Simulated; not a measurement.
# Zr2NOS MXene bilayer (like faces together) in a perpendicular field

Aim: how the Zr2NOS MXene bilayer (like faces together) screens a field along its normal, and what the field does to its bands. A positive field points along +c.

Main program and level: unnamed code; plane-wave DFT, PBEsol-D3(BJ), built-in PAW.

### Step 1. The structure

The cell holds 10 atoms: 2 S, 4 Zr, 2 N and 2 O. Its edges and angles: a = 3.217 Å, b = 3.217 Å, c = 59.373 Å, α = 90.0°, β = 90.0°, γ = 120.0°. Regions: layer 1: Zr2NOS MXene, 5 atoms (1 S, 2 Zr, 1 N and 1 O); layer 2: Zr2NOS MXene, 5 atoms (1 S, 2 Zr, 1 N and 1 O). Vacuum lies along c.

### Step 2. Relaxing the slab

The starting cell is a guess, so the in-plane lattice and the atoms are relaxed first, with the slab cut off from its images along the normal.

File input.yaml:

```yaml
crystal:
  lattice:
    - [3.2175, 0.0, 0.0]
    - [-1.60875, 2.7864367367, 0.0]
    - [0.0, 0.0, 59.373052092]
  atoms:
    - { symbol: S, position: [0.3333333333, 0.6666666667, 0.3806440667] }
    - { symbol: Zr, position: [0.6666666667, 0.3333333333, 0.4118818906], spin: 1.0 }
    - { symbol: "N", position: [0.0, 0.0, 0.4332643147] }
    - { symbol: Zr, position: [0.3333333333, 0.6666666667, 0.4546467387], spin: 1.0 }
    - { symbol: O, position: [0.6666666667, 0.3333333333, 0.4755781462] }
    - { symbol: S, position: [0.6666666667, 0.3333333333, 0.6193559333] }
    - { symbol: Zr, position: [0.0, 0.0, 0.5881181094], spin: 1.0 }
    - { symbol: "N", position: [0.3333333333, 0.6666666667, 0.5667356853] }
    - { symbol: Zr, position: [0.6666666667, 0.3333333333, 0.5453532613], spin: 1.0 }
    - { symbol: O, position: [0.0, 0.0, 0.5244218538] }
  periodic: [true, true, false]
magnetization:
  spin_polarized: true
kpoints:
  mp_grid: { grid: [12, 12, 1] }
hamiltonian:
  xc: pbesol
  dispersion: d3bj
scf:
  occupations: { method: fermi_dirac, width: 0.05 }
  convergence: { dr2_threshold: 1.0e-09 }
relax:
  f_tol: 0.004
  max_steps: 90
  cell: {}
output:
  write_potential: true
  write_density: true
  volumetric_format: npy
```

On the command line:

```sh
> dft run input.yaml --threads 4 --pin off --max-ram 6144MiB --backend cpu --events-out ev --progress --plain --runs-dir out
```

Numbers of over 12 decimals in the logs are rounded to 6 here.

Log:

```text
Warning: relax.cell: scf.convergence.dr2_threshold = 1e-9 eV is looser than the 1.71134284792e-10 eV advised for a relaxation that steers and ends on the stress (1e-10 eV for each atom of the cell: 10, times the square of relax.cell.stress_2d_tol = 0.05 N/m over 24.2 Å (the atoms' height at the walk's start and 5 Å past either face), 2.068e-2 GPa, over a crystal's default 0.05). What an SCF threshold leaves in a stress goes as its square root, and in the free energy as the threshold itself, and one threshold admits the most on a small cell: [figures from the program's tests cut] Set scf.convergence.dr2_threshold to 1.71134284792e-10 eV or tighter. [rest of the remark cut]
Engine: dft, aarch64-unknown-linux-gnu
Pseudopotentials: kind: paw
Pseudopotential: S, paw, valence charge 6, recommended cutoff 420 eV (normal), S.paw
Pseudopotential: Zr, paw, valence charge 12, recommended cutoff 420 eV (normal), Zr.paw
Pseudopotential: N, paw, valence charge 5, recommended cutoff 420 eV (normal), N.paw
Pseudopotential: O, paw, valence charge 6, recommended cutoff 420 eV (normal), O.paw
Functional definition: PBEsol
  exchange = pbesol_x
  correlation = pbesol_c
Crystal: 10 atoms, lattice volume = 532.301 Å³
Basis set: ecut = 420 eV, 10555 PW (Γ), exchange–correlation on 48×48×800 points (8 copies of the dense FFT grid, shifted against one another)
Bands: 53, of which v1, the nominal top of the filled ones, is band 41 counted from 1 (40 counted from 0)
Symmetry: 6 space group operations
Space group: P3m1 (ITA 156), of the structure as read, at distance tolerance 8.1e-5 Å
Magnetic group: BNS 156.49 (UNI 1279), of the structure as read, at distance tolerance 8.1e-5 Å
k-points: 19 of 144 (time reversal used)
Non-local potential: S, projectors of the file, l = 0: 2, l = 1: 2, l = 2: 2
Non-local potential: Zr, projectors of the file, l = 0: 3, l = 1: 2, l = 2: 2, l = 3: 2
Non-local potential: N, projectors of the file, l = 0: 2, l = 1: 2, l = 2: 1
Non-local potential: O, projectors of the file, l = 0: 2, l = 1: 2, l = 2: 1
PAW form: soft (Blöchl's): semilocal exchange-correlation on the pseudo side does not see the compensation charge
PAW frozen core: S, regenerated for the run's functional, and the local potential with it (the file was generated under x = pbe(κ = 0.804, μ = 0.219515), c = pbe(β = 0.066725))
PAW frozen core: Zr, regenerated for the run's functional, and the local potential with it (the file was generated under x = pbe(κ = 0.804, μ = 0.219515), c = pbe(β = 0.066725))
PAW frozen core: N, regenerated for the run's functional, and the local potential with it (the file was generated under x = pbe(κ = 0.804, μ = 0.219515), c = pbe(β = 0.066725))
PAW frozen core: O, regenerated for the run's functional, and the local potential with it (the file was generated under x = pbe(κ = 0.804, μ = 0.219515), c = pbe(β = 0.066725))
PAW one-centre angular grid: S, 110 points (default); XC on 64 Gauss nodes
PAW one-centre angular grid: Zr, 590 points (default); XC on 64 Gauss nodes
PAW one-centre angular grid: N, 110 points (default); XC on 64 Gauss nodes
PAW one-centre angular grid: O, 110 points (default); XC on 64 Gauss nodes
Initial density: superposition of atomic densities (neutral atoms: chi_scale 0, normalization atom)
Starting moments: Σ|m| = 4 μB on 4 of 10 sites
Initial wavefunctions: pseudopotential atomic-orbital guess
Functional: x = pbesol(κ = 0.804, μ = 0.123457), c = pbesol(β = 0.046)
SCF iter   1: F=—  HF=-20186.466914 eV  |F-HF|=—  |Δ(HF+E_count)|=         —  Δρ=3.33e-2 (↑3.33e-2 ↓3.15e-2)  dr2=3.61e1  dr2_m=3.35e-1  M=1.255 μB ∫|m|=1.463 μB  β_m=0.30  ethr=3.10e-3  ⟨swp⟩=13.2  Hψ=13931  notcnv=0  defer=25
Mixer restart at iter 1: flushing history
preconditioner: auto → LDOS  [metal: Δε(μ)=0.055 eV  Ē_g=10.247 eV  σ=0.050 eV  W_gap=0.26  n_scr=36 (ndim 8)  ℏωp=11.4 eV  f_vac=0.698  D(μ)=4.72/eV (n_scr^D=22)]
spin=Collinear: LDOS preconditioning applied to the charge; magnetization (m = ρ↑ − ρ↓) channel mixes plain (no charge-response kernel on spin).
SCF iter   2: F=—  HF=-20181.406660 eV  |F-HF|=—  |Δ(HF+E_count)|=    5.06e0  Δρ=1.75e-2 (↑1.75e-2 ↓1.55e-2)  dr2=1.05e1  dr2_m=1.93e-1  M=0.983 μB ∫|m|=1.221 μB  β_m=0.45  ethr=3.10e-3  ⟨swp⟩=3.9  Hψ=4000  notcnv=0  defer=160
SCF iter   3: F=—  HF=-20179.859657 eV  |F-HF|=—  |Δ(HF+E_count)|=    1.55e0  Δρ=5.36e-3 (↑5.36e-3 ↓4.73e-3)  dr2=2.62e-1  dr2_m=3.68e-2  M=0.608 μB ∫|m|=0.763 μB  β_m=0.59  ethr=3.10e-3  ⟨swp⟩=4.4  Hψ=4915  notcnv=0  defer=148
SCF iter   4: F=—  HF=-20180.023569 eV  |F-HF|=—  |Δ(HF+E_count)|=         —  Δρ=2.20e-3 (↑2.20e-3 ↓1.88e-3)  dr2=1.79e-2  dr2_m=1.41e-2  M=0.174 μB ∫|m|=0.257 μB  β_m=0.59  ethr=3.20e-4  ⟨swp⟩=3.4  Hψ=4559  notcnv=0  defer=158
SCF iter   5: F=—  HF=-20180.028144 eV  |F-HF|=—  |Δ(HF+E_count)|=   4.57e-3  Δρ=9.31e-4 (↑9.31e-4 ↓9.26e-4)  dr2=3.55e-3  dr2_m=3.45e-3  M=0.099 μB ∫|m|=0.153 μB  β_m=0.79  ethr=2.18e-5  ⟨swp⟩=3.9  Hψ=5030  notcnv=0  defer=158
SCF iter   6: F=—  HF=-20180.031771 eV  |F-HF|=—  |Δ(HF+E_count)|=   3.63e-3  Δρ=3.16e-4 (↑3.16e-4 ↓2.80e-4)  dr2=1.42e-3  dr2_m=3.08e-4  M=0.031 μB ∫|m|=0.051 μB  β_m=0.73  ethr=4.33e-6  ⟨swp⟩=3.6  Hψ=4648  notcnv=0  defer=158
SCF iter   7: F=—  HF=-20180.031907 eV  |F-HF|=—  |Δ(HF+E_count)|=   1.37e-4  Δρ=1.02e-4 (↑9.91e-5 ↓1.02e-4)  dr2=8.04e-5  dr2_m=4.21e-5  M=0.010 μB ∫|m|=0.019 μB  β_m=0.76  ethr=1.73e-6  ⟨swp⟩=3.1  Hψ=3929  notcnv=0  defer=158
SCF iter   8: F=—  HF=-20180.031973 eV  |F-HF|=—  |Δ(HF+E_count)|=   6.60e-5  Δρ=3.50e-5 (↑3.50e-5 ↓2.85e-5)  dr2=3.69e-6  dr2_m=4.14e-6  M=0.002 μB ∫|m|=0.005 μB  β_m=0.85  ethr=9.80e-8  ⟨swp⟩=3.4  Hψ=4617  notcnv=0  defer=158
SCF iter   9: F=—  HF=-20180.031980 eV  |F-HF|=—  |Δ(HF+E_count)|=   7.32e-6  Δρ=7.49e-6 (↑4.87e-6 ↓7.49e-6)  dr2=9.88e-7  dr2_m=7.18e-8  M=-0.000 μB ∫|m|=0.000 μB  β_m=0.82  ethr=4.50e-9  ⟨swp⟩=3.6  Hψ=4901  notcnv=0  defer=158
SCF iter  10: F=—  HF=-20180.031981 eV  |F-HF|=—  |Δ(HF+E_count)|=   4.63e-7  Δρ=1.87e-6 (↑1.87e-6 ↓1.85e-6)  dr2=1.13e-7  dr2_m=8.60e-9  M=-0.000 μB ∫|m|=0.000 μB  β_m=0.85  ethr=1.21e-9  ⟨swp⟩=2.6  Hψ=3759  notcnv=0  defer=158
SCF iter  11: F=—  HF=-20180.031981 eV  |F-HF|=—  |Δ(HF+E_count)|=   1.83e-7  Δρ=5.88e-7 (↑4.47e-7 ↓5.88e-7)  dr2=6.84e-9  dr2_m=6.14e-10  M=0.000 μB ∫|m|=0.000 μB  β_m=0.83  ethr=1.38e-10  ⟨swp⟩=4.0  Hψ=4733  notcnv=0  defer=158
[...]
relax step  18: F+E_penalty+E_count = -20182.06856956 eV  Δ(F+E_penalty+E_count) = +1.400e-5 eV  max|allowed force component| = 2.655e-3 eV/Å  Δτ_max = 0.0017 Å  P = -0.000 N/m  Ω = 568.398 Å³  energy of the carried Pulay correction = -7.014e-4 eV  fix = [c, alpha, beta]  reactions: c -0.000 N/m  (7 SCF iters, accepted)
iter 1 solved again at ethr=1.62e-7 eV; its pass at ethr=3.10e-3 eV (dr2=1.33e-4 eV) is discarded
SCF iter   1: F=—  HF=-20182.069359 eV  |F-HF|=—  |Δ(HF+E_count)|=         —  Δρ=8.15e-6 (↑8.15e-6 ↓8.15e-6)  dr2=7.44e-8  dr2_m=3.46e-12  M=-0.000 μB ∫|m|=0.000 μB  β_m=0.65  ethr=1.62e-7  ⟨swp⟩=7.4  Hψ=24242  notcnv=0
eigensolver tolerance schedule: the retry pair's looser diagonalisation over-reported the residual by 1782.92 of it (diagonalisation noise at 0.10 of the residual, at the tolerance the schedule requests for it); recorded, not acted on — ethr = c·dr2/N_el stays at c = 1.0e-1
preconditioner: auto → LDOS  [metal: Δε(μ)=0.094 eV  Ē_g=9.433 eV  σ=0.050 eV  W_gap=0.41  n_scr=32 (ndim 8)  ℏωp=11.0 eV  f_vac=0.742  D(μ)=2.74/eV (n_scr^D=16)]
spin=Collinear: LDOS preconditioning applied to the charge; magnetization (m = ρ↑ − ρ↓) channel mixes plain (no charge-response kernel on spin).
SCF iter   2: F=—  HF=-20182.069229 eV  |F-HF|=—  |Δ(HF+E_count)|=   1.29e-4  Δρ=2.86e-6 (↑2.86e-6 ↓2.86e-6)  dr2=1.98e-8  dr2_m=7.93e-13  M=-0.000 μB ∫|m|=0.000 μB  β_m=0.53  ethr=9.07e-11  ⟨swp⟩=5.6  Hψ=7474  notcnv=0
SCF iter   3: F=—  HF=-20182.069283 eV  |F-HF|=—  |Δ(HF+E_count)|=   5.38e-5  Δρ=1.37e-6 (↑1.37e-6 ↓1.37e-6)  dr2=2.33e-9  dr2_m=2.95e-13  M=-0.000 μB ∫|m|=0.000 μB  β_m=0.60  ethr=2.41e-11  ⟨swp⟩=3.4  Hψ=3642  notcnv=0
SCF iter   4: F=-20182.069316 eV  HF=-20182.069315 eV  |F-HF|=1.32e-6  |Δ(HF+E_count)|=   3.15e-5  Δρ=1.54e-7 (↑1.54e-7 ↓1.53e-7)  dr2=3.02e-10  dr2_m=4.05e-14  M=-0.000 μB ∫|m|=0.000 μB  ethr=1.22e-12  ⟨swp⟩=16.4  Hψ=19373  notcnv=0
the starting moments were not kept: the SCF closed with an absolute magnetisation of 4.6e-7 μB, where they sum to 4 μB in size (4 sites). That is at most 0.1 of that sum. Measured as dr2_m measures the in/out step, that magnetisation stands 1.3e-14 eV from none, at or under the dr2_threshold of 1.0e-9 eV: it is no larger than a step whose dr2_m would equal this threshold.
SCF 19 converged in 4 iterations: F = -20182.069316 eV  dr2 = 3.02e-10
relax step  19: F+E_penalty+E_count = -20182.06931608 eV  Δ(F+E_penalty+E_count) = -7.465e-4 eV  max|allowed force component| = 2.533e-3 eV/Å  Δτ_max = 0.0000 Å  P = +0.004 N/m  Ω = 568.398 Å³  fix = [c, alpha, beta]  reactions: c +0.000 N/m  stress off target by 4.46e-3 N/m on what of the cell is left free  SCF on the basis re-selected at this cell (its energy is not comparable with the rows above)  (4 SCF iters)
basis re-selected at this cell: Δ(F+E_penalty+E_count) = -7.465e-4 eV, ΔP = +0.005 N/m vs the last step (what re-selecting the basis moved, of the pressure what is left beyond the Pulay correction that the steps carried, after the strain that the cell walked since its last selection, with what the two solves' SCF thresholds leave and, on support functions, any second-order correction that the steps lacked; it is no m [...]
WARN: The output density's exchange-correlation potential varies sharply where the density is thin. Do not read a vacuum level from v_tot or v_xc, or from such a field of the output density. On a cell that repeats whose density bears no net charge and no dipole along the vacuum's axis use v_es (v_loc + v_h of the components); under efield.dipole_correction with no amplitude use v_es + v_field, which holds any externa [...]
SCF converged after 4 iterations
Magnetization: -0.0000 μB (41.0000 up, 41.0000 down)
Absolute magnetization: 0.0000 μB (∫|ρ↑−ρ↓|, with the PAW one-centre terms)
Spin contamination: 0.0000 ħ² per cell (⟨S²⟩ above its minimum at these occupations)
Per-site moments (μB) at R_I (Å): [(1.4923579435940756e-8, 1.029220), (-1.749004026732853e-8, 0.961101), (2.811042795227741e-8, 0.941857), (5.028215906892828e-10, 0.896910), (-2.981939089207244e-8, 0.896910), (1.3023605140671779e-8, 1.026337), (-4.870931127520336e-8, 0.963359), (5.6508658244490015e-8, 0.963359), (-1.2918328427542994e-8, 0.844061), (-1.558538140375386e-8, 0.844061)]
Free energy (F): -20182.069316 eV
Harris-Foulkes:  -20182.069315 eV  (|F-HF|=1.32e-6)
Internal energy: -20182.046821 eV  (E = F + TS)
E sigma→0 (E₀):  -20182.058069 eV
Entropy (-TS):   -0.022495 eV (-2.249 meV/atom)
Fermi energy:    -5.776516 eV
--- Per-component energies (eV) ---
  E_band       = -1870.092808
  E_kinetic    = 2172.291755
  E_local      = -683475.475830  (includes V_loc(G=0)·N_el)
  E_nonlocal   = 561.678084
  E_hartree    = 340300.342389
  E_xc         = -1108.558949
  E_vxc        = -1287.896903  (∫ρ·V_xc dr)
  E_paw        = -13315.047553  (= ΣΔE_a)
  E_vpaw       = -441.387780  (= ΣTr[D̂ρ^β])
  E_aug_tail   = 0.005166  (compensation charges beyond the density's cutoff)
  E_ewald      = 334684.755340
  E_disp       = -2.950777  (pairwise vdW)
  E_core_change = 0.913554  (= ΣΔE_core)
  E_smearing   = -0.022495  (= −TS)
  E_closure    = -0.000000  (closes the sum)
  Σ components = -20182.069316   (vs F -20182.069316, Δ=0.00e0)
--- Forces (eV/Å), atoms counted from 1 ---
  atom   1  S      0.00000000     0.00000000    -0.00010309
  atom   2  Zr    -0.00000000    -0.00000000     0.00102842
  atom   3  N     -0.00000000    -0.00000000     0.00134006
  atom   4  Zr    -0.00000000    -0.00000000    -0.00145479
  atom   5  O      0.00000000    -0.00000000    -0.00058547
  atom   6  S      0.00000000     0.00000000     0.00080508
  atom   7  Zr    -0.00000000    -0.00000000    -0.00196004
  atom   8  N     -0.00000000    -0.00000000    -0.00186084
  atom   9  Zr    -0.00000000    -0.00000000     0.00253239
  atom  10  O      0.00000000     0.00000000     0.00025670
  max |Σ_I F_I| component: 1.58e-6 eV/Å
--- 2D stress c σ (N/m, compression-positive) ---
        0.004463      -0.000000      -0.000000
        0.000000       0.004463       0.000000
       -0.000000       0.000000       0.000000
  P = ½ c Tr σ = 0.0045 N/m
--- Band table (eV; the first three rows and the last of 38) ---
  k-point 0 ↑: bands = [... 37 lower, -6.7594, -6.6537, -6.6537, -5.3763, -5.3763, -5.2156, -5.1708, -5.1708, ... 8 higher]
  k-point 1 ↑: bands = [... 37 lower, -6.9584, -6.9418, -6.8010, -5.5103, -5.2872, -5.1357, -4.9544, -4.8653, ... 8 higher]
  k-point 2 ↑: bands = [... 37 lower, -7.3998, -7.2402, -7.0253, -5.9103, -5.5952, -4.6694, -4.6088, -4.3705, ... 8 higher]
  k-point 18 ↓: bands = [... 37 lower, -8.6700, -8.5782, -8.3511, -5.1560, -4.5879, -4.3829, -4.2882, -3.8492, ... 8 higher]
  the weakly bound empty levels are not read free of the cell's end (no_gap_told)
--- Relaxed structure (17 steps of the walk, 15 accepted, 2 SCFs on fresh bases) ---
  F+E_penalty+E_count = -20182.06931608 eV   max|allowed force component| = 2.533e-3 eV/Å   (the final SCF, on the basis selected at the relaxed cell)
  cell:  # Å, volume = 568.3981 Å³
    - [3.324806, 0, 0]
    - [-1.662403, 2.879366, 0]
    - [0, 0, 59.373052092]
  atoms:
    - { symbol: S, position: [0.333333, 0.666667, 0.400179] }
    - { symbol: Zr, position: [0.666667, 0.333333, 0.427025] }
    - { symbol: N, position: [2.594969164639329e-17, -2.2204460492590166e-17, 0.449267] }
    - { symbol: Zr, position: [0.333333, 0.666667, 0.470091] }
    - { symbol: O, position: [0.666667, 0.333333, 0.487291] }
    - { symbol: S, position: [0.666667, 0.333333, 0.599457] }
    - { symbol: Zr, position: [-5.961856721655242e-17, -2.2204460492581873e-17, 0.572796] }
    - { symbol: N, position: [0.333333, 0.666667, 0.550392] }
    - { symbol: Zr, position: [0.666667, 0.333333, 0.527718] }
    - { symbol: O, position: [-4.1362131085343874e-17, -2.2204460492582582e-17, 0.515783] }
```

Run time: 14 min. Hardware: 4 threads of Arm Neoverse V1, shared host; peak memory 1.6 GiB.

Step by step:

```
step  energy less that of the first step (eV)  largest force component (eV/Å)  volume (Å³)
   1                                   0.0000                          4.2944       532.30
   2                                  -1.5308                          1.6287       540.06
   3                                  -1.5335                          0.9652       568.86
   4                                  -1.7614                          0.2211       553.98
   5                                  -1.8419                          0.1768       551.22
   6                                  -1.9165                          0.1963       552.47
   7                                  -1.9601                          0.4103       555.54
   8                                  -1.9502                          0.6785       568.37
   9                                  -1.9847                          0.3779       560.55
  10                                  -2.0027                          0.1808       563.33
  11                                  -2.0094                          0.1145       566.18
  12                                  -1.9991                          0.2896       568.36
  13                                  -2.0099                          0.0408       567.15
  14                                  -2.0100                          0.0244       566.99
  15                                  -2.0101                          0.0009       567.01
 16*                                  -2.0369                          0.0042       567.01
  17                                  -2.0366                          0.0094       568.35
  18                                  -2.0366                          0.0027       568.40
 19*                                  -2.0373                          0.0025       568.40
```

Relaxation steps marked * repeat the geometry before them on a plane-wave basis chosen anew for their cell, so energy and pressure can jump there. Relaxation steps 8, 12 were tried and not accepted.

The run keeps the 6 symmetry operations that it works with, so distortions that break them were not tested.

```
cell as run  before  after  change
      a (Å)   3.217  3.325  +3.3 %
      b (Å)   3.217  3.325  +3.3 %
```

The atoms that moved most (Å, along periodic axes as changes of fractional coordinates times the final cell, across vacuum about the mean position):

```
atom     dx     dy      dz  length
  S6  0.000  0.000  -1.181   1.181
  S1  0.000  0.000   1.160   1.160
 Zr9  0.000  0.000  -1.047   1.047
  N8  0.000  0.000  -0.970   0.970
  N3  0.000  0.000   0.950   0.950
 Zr4  0.000  0.000   0.917   0.917
 Zr7  0.000  0.000  -0.910   0.910
 Zr2  0.000  0.000   0.899   0.899
```

Numbers from this step:

```yaml
energy_at_zero_smearing: -20182.0581 eV
```

The lattice constant a goes from 3.217 to 3.325 Å.

[end of part 1 of 3]

[Logs are printed without paths, hosts, clocks, repeated set-up lines and the standing remarks that a program may print on its own settings, such as how far it seeks lower states.]

[Hosts, paths, dates, database ids (printed as entryN), source tags and the programs' standing remarks are cut or masked in the printed files.]

[Maps of the electrostatic potential energy from the program leave out the sawtooth potential of an applied field or a dipole correction, so their vacuum need not be flat; planar profiles and work functions include it.]
